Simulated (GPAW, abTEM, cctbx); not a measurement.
## NbCd3: the scripts behind a bonding study

Short scripts, each with its output. The structure was built from the Cu3Au structure type, with a starting volume within about 10 % of a database entry's, and then relaxed; it need not be the stable form.

**1. Build the all-electron density and subtract free atoms**

```text
cell
1.0
     4.298616140    0.000000000    0.000000000
     0.000000000    4.298616140    0.000000000
     0.000000000    0.000000000    4.298616140
Cd Nb
3 1
Direct
0.000000000 0.500000000 0.500000000
0.500000000 0.000000000 0.500000000
0.500000000 0.500000000 0.000000000
0.000000000 0.000000000 0.000000000
```

```python
import numpy as np
from ase.io import read
from ase.units import Bohr
from gpaw import GPAW, PW, FermiDirac
from gpaw.calculator import GPAW as OldGPAW
from gpaw.mpi import serial_comm, world
from scipy.special import erfc
from scipy.spatial import cKDTree

atoms = read("cell.vasp")
atoms.calc = GPAW(mode=PW(450), xc="PBE", kpts={"size": (6, 6, 6), "gamma": True},
                 occupations=FermiDirac(0.1), maxiter=120, symmetry={"tolerance": 1e-5}, txt="scf.txt")
atoms.get_potential_energy()
rho = atoms.calc.get_all_electron_density(gridrefinement=2)
moments = atoms.get_magnetic_moments() if atoms.calc.get_number_of_spins() == 2 else np.zeros(len(atoms))
total = atoms.get_magnetic_moment() if moments.any() else 0.0
if world.rank == 0:
    free = OldGPAW(mode=PW(450), xc="PBE", txt=None, communicator=serial_comm)
    neutral = atoms.copy()
    neutral.set_initial_magnetic_moments(None)
    free.initialize(neutral)
    free.set_positions(neutral)
    drho = rho - free.get_all_electron_density(gridrefinement=2)
    # GPAW starts from confined atoms: exchange their smooth part for that of the datasets' free atoms
    h = np.stack(np.meshgrid(*[np.fft.fftfreq(n, 1 / n) for n in drho.shape], indexing="ij"), -1)
    gabs = np.linalg.norm(h @ atoms.cell.reciprocal(), axis=-1)
    tails = np.fft.fftn(free.get_pseudo_density(gridrefinement=2))
    g, form, v0 = np.linspace(0, gabs.max(), 1500), {}, 0
    for e in set(atoms.symbols):
        idx = atoms.symbols.search(e)
        d = free.setups[idx[0]].data
        r, w = d.rgd.r_g * Bohr, d.rgd.r_g**2 * d.rgd.dr_g
        j0 = np.sinc(2 * g[:, None] * r)
        smooth = sum(f * p**2 for f, p in zip(d.f_j, d.phit_jg)) + np.sqrt(4 * np.pi) * d.nct_g
        full = sum(f * p**2 for f, p in zip(d.f_j, d.phi_jg)) + np.sqrt(4 * np.pi) * d.nc_g
        phase = sum(np.exp(-2j * np.pi * h @ s) for s in atoms.get_scaled_positions()[idx])
        tails -= np.interp(gabs, g, j0 @ (smooth * w)) * phase * drho.size / atoms.get_volume()
        form[e] = j0 @ (full * w)
        v0 += 2 * np.pi / 3 * 14.3996 * (full * w * r**2).sum() * len(idx)  # V A^3
    tails *= 0.5 * erfc((gabs - 1.8) / 0.25)  # the tails differ at long wavelengths alone
    drho += np.fft.ifftn(tails).real  # crystal minus superposed spherical free atoms
    np.save("drho.npy", drho)
    dv = atoms.get_volume() / drho.size
    print("grid", drho.shape, " electrons %.3f" % (rho.sum() * dv), " moved by bonding %.3f e" % (abs(drho).sum() * dv / 2))
    pts = np.indices(drho.shape).reshape(3, -1).T / drho.shape @ atoms.cell
    shifts = (np.indices((3, 3, 3)).reshape(3, -1).T - 1) @ atoms.cell
    images = (atoms.positions[None] + shifts[:, None]).reshape(-1, 3)
    dist, idx = cKDTree(images).query(pts, k=4)
    out = drho.ravel()[dist[:, 0] > 0.5]
    print("deformation density beyond 0.5 A of the nuclei: max %.3f, min %.3f e/A^3" % (out.max(), out.min()))
    tie = dist < dist[:, :1] + 1e-4
    q = -np.bincount((idx % len(atoms))[tie], (drho.ravel()[:, None] / tie.sum(1, keepdims=True) * tie)[tie], len(atoms)) * dv
    print("atom        x       y       z   Voronoi charge  moment")
    for a, s, c, m in zip(atoms, atoms.get_scaled_positions(), q, moments):
        print("%-2s%-3d %7.4f %7.4f %7.4f %10.3f %10.2f" % (a.symbol, a.index + 1, *s, c, m))
    np.savez("free.npz", g=g, **form)
    print("mean inner potential of superposed free atoms %.3f V" % (v0 / atoms.get_volume()))
    print("total magnetic moment %.3f muB" % total)
```

```console
$ OMP_NUM_THREADS=1 mpirun -n 4 gpaw python run.py > gpaw.log
```

```text
grid (48, 48, 48)  electrons 185.000  moved by bonding 1.020 e
deformation density beyond 0.5 A of the nuclei: max 0.037, min -0.179 e/A^3
atom        x       y       z   Voronoi charge  moment
Cd1    0.0000  0.5000  0.5000     -0.020       0.00
Cd2    0.5000  0.0000  0.5000     -0.020       0.00
Cd3    0.5000  0.5000  0.0000     -0.020       0.00
Nb4    0.0000  0.0000  0.0000      0.060       0.00
mean inner potential of superposed free atoms 22.542 V
total magnetic moment 0.000 muB
```

Time: 29 s on 4 cores of Arm Neoverse N1 (shared host), peak memory 0.88 GiB.

**2. Fourier-transform the difference**

```python
from cctbx import adptbx, crystal, miller, xray
from cctbx.eltbx import tiny_pse
import numpy as np

cs = crystal.symmetry(unit_cell=(4.2986, 4.2986, 4.2986, 90, 90, 90), space_group_symbol='Hall: -P 4 2 3')  # Pm-3m
atoms = [  # label, site, U (iso, or U11 U22 U33 U12 U13 U23 in A^2), occupancy
    ("Cd1", (0, 0.5, 0.5), 0.0000, 1),
    ("Nb1", (0, 0, 0), 0.0000, 1),
]
xs = xray.structure(crystal_symmetry=cs)
for label, site, u, occ in atoms:
    u = adptbx.u_cif_as_u_star(cs.unit_cell(), u) if isinstance(u, tuple) else u
    xs.add_scatterer(xray.scatterer(label, site=site, u=u, occupancy=occ))
xs.scattering_type_registry(table="wk1995")
drho = np.load("drho.npy")
T = np.array([[1, 0, 0], [0, 1, 0], [0, 0, 1]])  # conventional axes in terms of the primitive ones
dF = np.fft.ifftn(drho) * 79.43026  # electrons a conventional cell, indexed by primitive hkl
ms = miller.build_set(cs, anomalous_flag=False, d_min=0.9).sort("resolution")
iam = ms.structure_factors_from_scatterers(xs, algorithm="direct").f_calc()
p1 = xs.expand_to_p1()
z = np.array([tiny_pse.table(sc.scattering_type).atomic_number() for sc in p1.scatterers()])
x = np.array(p1.sites_frac())
free = np.load("free.npz")
print("static structure factors of the conventional cell: F in electrons, V (Mott-Bethe) in volts")
print("   h  k  l      d  |F| table  |F| free   |F| DFT   change   |V| free  |V| DFT  change %")
for h, d, table in list(zip(ms.indices(), ms.d_spacings().data(), iam.data()))[:16]:
    df = dF[tuple(np.rint(np.linalg.solve(T, h)).astype(int))]
    phase = np.exp(2j * np.pi * x @ h)
    f = sum(np.interp(1 / d, free["g"], free[sc.scattering_type]) * p for sc, p in zip(p1.scatterers(), phase))
    fz = (z * phase).sum()
    c = 14.3996 * d * d / (np.pi * cs.unit_cell().volume())
    v0, v1 = abs(fz - f) * c, abs(fz - f - df) * c
    print("%4d%3d%3d %7.4f %9.3f %9.3f %9.3f %8.3f %9.3f %8.3f %8s" % (h + (d, abs(table), abs(f), abs(f + df), abs(f + df) - abs(f), v0, v1, "%.1f" % (100 * (v1 / v0 - 1)) if v0 > 0.02 else "-")))
```

```console
$ python run.py
```

```text
static structure factors of the conventional cell: F in electrons, V (Mott-Bethe) in volts
   h  k  l      d  |F| table  |F| free   |F| DFT   change   |V| free  |V| DFT  change %
   0  1  0  4.2986     7.160     7.220     7.132   -0.088     0.235    0.141    -39.9
   0  1  1  3.0396     6.942     6.940     7.123    0.182     0.032    0.065    105.1
   1  1  1  2.4818   148.756   148.597   148.077   -0.521    12.939   13.124      1.4
   0  2  0  2.1493   141.736   141.533   141.088   -0.445    11.587   11.706      1.0
   0  2  1  1.9224     5.980     5.946     5.968    0.022     0.225    0.220     -2.1
   1  2  1  1.7549     5.701     5.659     5.637   -0.021     0.238    0.242      1.6
   0  2  2  1.5198   121.822   121.738   121.907    0.169     8.432    8.409     -0.3
   1  2  2  1.4329     4.986     4.922     4.855   -0.066     0.246    0.254      3.2
   0  3  0  1.4329     4.986     4.922     5.022    0.101     0.246    0.234     -4.8
   0  3  1  1.3593     4.775     4.712     4.735    0.023     0.244    0.242     -1.0
   1  3  1  1.2961   111.772   111.806   111.960    0.154     7.095    7.080     -0.2
   2  2  2  1.2409   109.007   109.071   109.309    0.239     6.747    6.726     -0.3
   0  3  2  1.1922     4.211     4.171     4.192    0.021     0.232    0.230     -0.8
   1  3  2  1.1488     4.045     4.018     4.007   -0.011     0.227    0.228      0.4
   0  4  0  1.0747   100.001   100.135   100.174    0.039     5.656    5.653     -0.0
   2  3  2  1.0426     3.615     3.630     3.609   -0.021     0.211    0.213      0.6
```

Time: 0.58 s on 1 core of Arm Neoverse N1 (shared host), peak memory 0.08 GiB.

**3. Propagate a plane wave with and without the bonding term**

```python
import abtem
import numpy as np
from ase.build import make_supercell
from ase.io import read

abtem.config.set({"dask.lazy": False, "fft": "fftw", "diagnostics.progress_bar": False})
M = [[0, -1, 0], [1, 0, 0], [0, 0, 1]]  # rows: x, y and beam direction in the primitive cell's axes
unit = make_supercell(read("cell.vasp"), M)
unit.set_cell(list(unit.cell.lengths()) + [90, 90, 90], scale_atoms=True)
unit.positions[:, 2] += 0.5373  # keeps atomic planes off the slice boundaries
unit.wrap()
slab = unit * (1, 1, 144)
print(slab.get_chemical_formula(), "| box %.2f x %.2f x %.2f A" % tuple(slab.cell.lengths()))

# change of the potential by bonding, from the DFT deformation density (Poisson's equation term by term)
drho = np.load("drho.npy")
prim = read("cell.vasp")
h = np.stack(np.meshgrid(*[np.fft.fftfreq(n, 1 / n) for n in drho.shape], indexing="ij"), -1).reshape(-1, 3).astype(int)
g2 = ((h @ prim.cell.reciprocal()) ** 2).sum(1)
keep = (g2 > 0) & (g2 < 2.5**2)
shape = (123, 123, 28)
vg = np.zeros(shape, complex)
hm = h[keep] @ np.array(M).T
move = np.exp(-2j * np.pi * hm[:, 2] * (0.5373 / unit.cell[2, 2] - 0.5 / shape[2]))  # the same shift, sampled at mid-points
vg[tuple(hm.T % np.array(shape)[:, None])] = -14.3996 / np.pi * (np.fft.fftn(drho).ravel() / drho.size)[keep] / g2[keep] * move
dV = np.fft.ifftn(vg).real * vg.size
dV = dV.reshape(123, 123, 4, 7).mean(3) * unit.cell[2, 2] / 4  # V A, projected in each slice
dV = np.tile(dV.transpose(2, 0, 1), (144, 1, 1))


def build(atoms):
    p = abtem.Potential(atoms, gpts=(123, 123), slice_thickness=[slab.cell[2, 2] / 576] * 576,
                        parametrization="lobato", projection="infinite", exit_planes=48).build()
    p.array[:] += BONDING * dV
    return p


def potentials():
    yield build(slab)  # atoms at rest


for label, BONDING in (("IAM", 0.0), ("DFT", 1.0)):
    print("=====", label)
    potential = build(slab)
    print("grid", potential.gpts, "slices", potential.num_slices)
    thickness = potential.exit_thicknesses
    wave = abtem.PlaneWave(energy=200000)
    dp = np.mean([wave.multislice(p).diffraction_patterns(max_angle="valid").array for p in potentials()], axis=0)
    hkl = [(0, 0, 0), (1, 0, 0), (1, 1, 0), (2, 0, 0), (2, 1, 0), (2, 2, 0), (3, 0, 0)]
    nx, ny = dp.shape[-2:]
    print("intensity of each beam, fraction of the incident wave")
    print("  t (A)" + "".join("%9s" % " ".join(map(str, h)) for h in hkl) + "  diffuse    total")
    grid = np.zeros((nx, ny), bool)
    grid[nx // 2 % 1::1, ny // 2 % 1::1] = True
    for t, a in list(zip(thickness, dp))[1:]:
        idx = [np.rint(np.array(M) @ np.linalg.solve([[1, 0, 0], [0, 1, 0], [0, 0, 1]], h)).astype(int) for h in hkl]
        print("%7.1f" % t + "".join("%9.5f" % a[nx // 2 + i[0] * 1, ny // 2 + i[1] * 1] for i in idx) + "%9.4f%9.4f" % (a[~grid].sum(), a.sum()))
```

```console
$ python run.py
```

```text
Cd432Nb144 | box 4.30 x 4.30 x 619.00 A
===== IAM
grid (123, 123) slices 576
intensity of each beam, fraction of the incident wave
  t (A)    0 0 0    1 0 0    1 1 0    2 0 0    2 1 0    2 2 0    3 0 0  diffuse    total
   51.6  0.59024  0.00081  0.00051  0.03043  0.00021  0.02244  0.00012   0.0000   0.9895
  103.2  0.67820  0.00080  0.00056  0.01777  0.00035  0.01392  0.00018   0.0000   0.9782
  154.8  0.80361  0.00073  0.00053  0.00232  0.00100  0.00292  0.00053   0.0000   0.9647
  206.3  0.65749  0.00392  0.00060  0.01304  0.00011  0.01158  0.00012   0.0000   0.9551
  257.9  0.55402  0.00075  0.00042  0.02438  0.00086  0.01604  0.00042   0.0000   0.9552
  309.5  0.78537  0.00211  0.00039  0.00097  0.00090  0.00086  0.00045   0.0000   0.9549
  361.1  0.54499  0.00540  0.00030  0.01529  0.00000  0.01414  0.00001   0.0000   0.9461
  412.7  0.52520  0.00185  0.00041  0.01598  0.00106  0.01242  0.00044   0.0000   0.9396
  464.3  0.62019  0.00315  0.00054  0.00185  0.00105  0.00252  0.00044   0.0000   0.9279
  515.8  0.51166  0.00628  0.00060  0.00754  0.00006  0.00676  0.00001   0.0000   0.9148
  567.4  0.40153  0.00207  0.00091  0.01868  0.00106  0.01174  0.00042   0.0000   0.9126
  619.0  0.56325  0.00363  0.00145  0.00062  0.00050  0.00075  0.00018   0.0000   0.9068
===== DFT
grid (123, 123) slices 576
intensity of each beam, fraction of the incident wave
  t (A)    0 0 0    1 0 0    1 1 0    2 0 0    2 1 0    2 2 0    3 0 0  diffuse    total
   51.6  0.59231  0.00072  0.00047  0.02946  0.00023  0.02279  0.00013   0.0000   0.9895
  103.2  0.67435  0.00069  0.00062  0.01740  0.00034  0.01477  0.00020   0.0000   0.9781
  154.8  0.80524  0.00069  0.00023  0.00182  0.00093  0.00322  0.00050   0.0000   0.9646
  206.3  0.66150  0.00283  0.00066  0.01242  0.00022  0.01163  0.00018   0.0000   0.9548
  257.9  0.55227  0.00046  0.00060  0.02469  0.00063  0.01640  0.00035   0.0000   0.9550
  309.5  0.78809  0.00107  0.00025  0.00116  0.00081  0.00090  0.00043   0.0000   0.9547
  361.1  0.55711  0.00358  0.00006  0.01365  0.00003  0.01425  0.00006   0.0000   0.9460
  412.7  0.51961  0.00097  0.00025  0.01597  0.00074  0.01392  0.00033   0.0000   0.9396
  464.3  0.62869  0.00146  0.00033  0.00161  0.00090  0.00263  0.00041   0.0000   0.9285
  515.8  0.52465  0.00390  0.00036  0.00715  0.00000  0.00638  0.00001   0.0000   0.9150
  567.4  0.39428  0.00102  0.00066  0.02026  0.00062  0.01259  0.00027   0.0000   0.9135
  619.0  0.57133  0.00155  0.00079  0.00119  0.00038  0.00073  0.00016   0.0000   0.9080
```

Time: 18 s.

**4. Scan a probe**

```python
import abtem
import numpy as np
from ase.build import make_supercell
from ase.io import read

abtem.config.set({"dask.lazy": False, "fft": "fftw", "diagnostics.progress_bar": False})
M = [[0, -1, 0], [1, 0, 0], [0, 0, 1]]  # rows: x, y and beam direction in the primitive cell's axes
unit = make_supercell(read("cell.vasp"), M)
unit.set_cell(list(unit.cell.lengths()) + [90, 90, 90], scale_atoms=True)
unit.positions[:, 2] += 0.5373  # keeps atomic planes off the slice boundaries
unit.wrap()
slab = unit * (3, 3, 4)
print(slab.get_chemical_formula(), "| box %.2f x %.2f x %.2f A" % tuple(slab.cell.lengths()))

# change of the potential by bonding, from the DFT deformation density (Poisson's equation term by term)
drho = np.load("drho.npy")
prim = read("cell.vasp")
h = np.stack(np.meshgrid(*[np.fft.fftfreq(n, 1 / n) for n in drho.shape], indexing="ij"), -1).reshape(-1, 3).astype(int)
g2 = ((h @ prim.cell.reciprocal()) ** 2).sum(1)
keep = (g2 > 0) & (g2 < 2.5**2)
shape = (36, 36, 28)
vg = np.zeros(shape, complex)
hm = h[keep] @ np.array(M).T
move = np.exp(-2j * np.pi * hm[:, 2] * (0.5373 / unit.cell[2, 2] - 0.5 / shape[2]))  # the same shift, sampled at mid-points
vg[tuple(hm.T % np.array(shape)[:, None])] = -14.3996 / np.pi * (np.fft.fftn(drho).ravel() / drho.size)[keep] / g2[keep] * move
dV = np.fft.ifftn(vg).real * vg.size
dV = dV.reshape(36, 36, 4, 7).mean(3) * unit.cell[2, 2] / 4  # V A, projected in each slice
dV = np.tile(dV.transpose(2, 0, 1), (4, 3, 3))


def build(atoms):
    p = abtem.Potential(atoms, gpts=(108, 108), slice_thickness=[slab.cell[2, 2] / 16] * 16,
                        parametrization="lobato", projection="infinite", exit_planes=8).build()
    p.array[:] += BONDING * dV
    return p


sigmas = {'Cd': 0.064, 'Nb': 0.066}  # r.m.s. displacement along each axis, A
u = np.array([sigmas[s] for s in slab.symbols])[:, None]
rng = np.random.default_rng(326)


def potentials():
    for _ in range(2):  # frozen phonons, one configuration at a time
        atoms = slab.copy()
        atoms.positions += u * rng.standard_normal((len(atoms), 3))
        atoms.wrap()
        yield build(atoms)


for label, BONDING in (("IAM", 0.0), ("DFT", 1.0)):
    print("=====", label)
    rng = np.random.default_rng(326)  # the same displacements for both
    potential = build(slab)
    print("grid", potential.gpts, "slices", potential.num_slices)
    thickness = potential.exit_thicknesses
    probe = abtem.Probe(energy=200000, semiangle_cutoff=21)
    probe.grid.match(potential)
    print("wavelength %.5f A, largest angle on the grid %.0f mrad" % (probe.wavelength, min(probe.cutoff_angles)))
    detectors = {"ABF": (10, 21), "BF": (0, 10), "LAADF": (25, 67)}  # mrad
    columns = [  # name, x, y (A)
        ("Cd", 2.149, 0.000),
        ("Nb", 0.000, 0.000),
        ("void", 1.075, 1.075),
    ]
    scan = abtem.GridScan(start=(0.0000, 0.0000), end=(4.2986, 4.2986), gpts=(15, 15), endpoint=False)
    dets = [abtem.AnnularDetector(*v) for v in detectors.values()] + [abtem.PixelatedDetector(max_angle=32)]
    runs = [probe.scan(p, scan=scan, detectors=dets, max_batch=32) for p in potentials()]
    out = [sum(x[1:], x[0]) / len(x) for x in zip(*runs)]
    images = dict(zip(detectors, out))
    images["iCOM"] = out[-1].center_of_mass().integrate_gradient()
    np.save(label + "_pacbed.npy", out[-1].array.mean(axis=(1, 2)))
    print("PACBED pixel %.3f x %.3f mrad" % out[-1].angular_sampling)
    for name, im in images.items():
        im = im.interpolate(sampling=0.1, boundary="periodic").gaussian_filter(0.35)
        np.save(label + "_" + name + ".npy", im.array)
        print(name, "signal at the columns" + (", fraction of the beam" if name in detectors else ""))
        print("  t (A)     mean" + "".join("%10s" % c[0][:9] for c in columns))
        for t, a in list(zip(thickness, im.array))[1:]:
            at = [a[round((x - 0.0000) / im.sampling[0]) % a.shape[0], round((y - 0.0000) / im.sampling[1]) % a.shape[1]] for _, x, y in columns]
            print("%7.1f %8.5f" % (t, a.mean()) + "".join("%10.5f" % v for v in at))
```

```console
$ python run.py
```

```text
Cd108Nb36 | box 12.90 x 12.90 x 17.19 A
===== IAM
grid (108, 108) slices 16
wavelength 0.02508 A, largest angle on the grid 70 mrad
PACBED pixel 1.945 x 1.945 mrad
ABF signal at the columns, fraction of the beam
  t (A)     mean        Cd        Nb      void
    8.6  0.72210   0.68789   0.69511   0.73309
   17.2  0.68293   0.57899   0.60352   0.71648
BF signal at the columns, fraction of the beam
  t (A)     mean        Cd        Nb      void
    8.6  0.24557   0.23431   0.23479   0.25196
   17.2  0.23568   0.20156   0.21611   0.25430
LAADF signal at the columns, fraction of the beam
  t (A)     mean        Cd        Nb      void
    8.6  0.01733   0.04997   0.04437   0.00460
   17.2  0.04888   0.13910   0.11324   0.01356
iCOM signal at the columns
  t (A)     mean        Cd        Nb      void
    8.6  0.03178   0.05284   0.05559   0.01983
   17.2  0.03178   0.07372   0.07954   0.00469
===== DFT
grid (108, 108) slices 16
wavelength 0.02508 A, largest angle on the grid 70 mrad
PACBED pixel 1.945 x 1.945 mrad
ABF signal at the columns, fraction of the beam
  t (A)     mean        Cd        Nb      void
    8.6  0.72200   0.68783   0.69476   0.73304
   17.2  0.68259   0.57881   0.60243   0.71634
BF signal at the columns, fraction of the beam
  t (A)     mean        Cd        Nb      void
    8.6  0.24557   0.23435   0.23480   0.25193
   17.2  0.23566   0.20164   0.21613   0.25417
LAADF signal at the columns, fraction of the beam
  t (A)     mean        Cd        Nb      void
    8.6  0.01738   0.04999   0.04459   0.00464
   17.2  0.04907   0.13917   0.11390   0.01369
iCOM signal at the columns
  t (A)     mean        Cd        Nb      void
    8.6  0.03239   0.05339   0.05636   0.02026
   17.2  0.03239   0.07420   0.08044   0.00493
```

Time: 15 s.

[Outputs are excerpts: Python notices, other lines and further rows are left out; steps that failed or that the build refused (PBEsol, TPSS) are not shown.]

[Logs are printed without paths, hosts, clocks, repeated set-up lines and the standing remarks that a program may print on its own settings, such as how far it seeks lower states.]
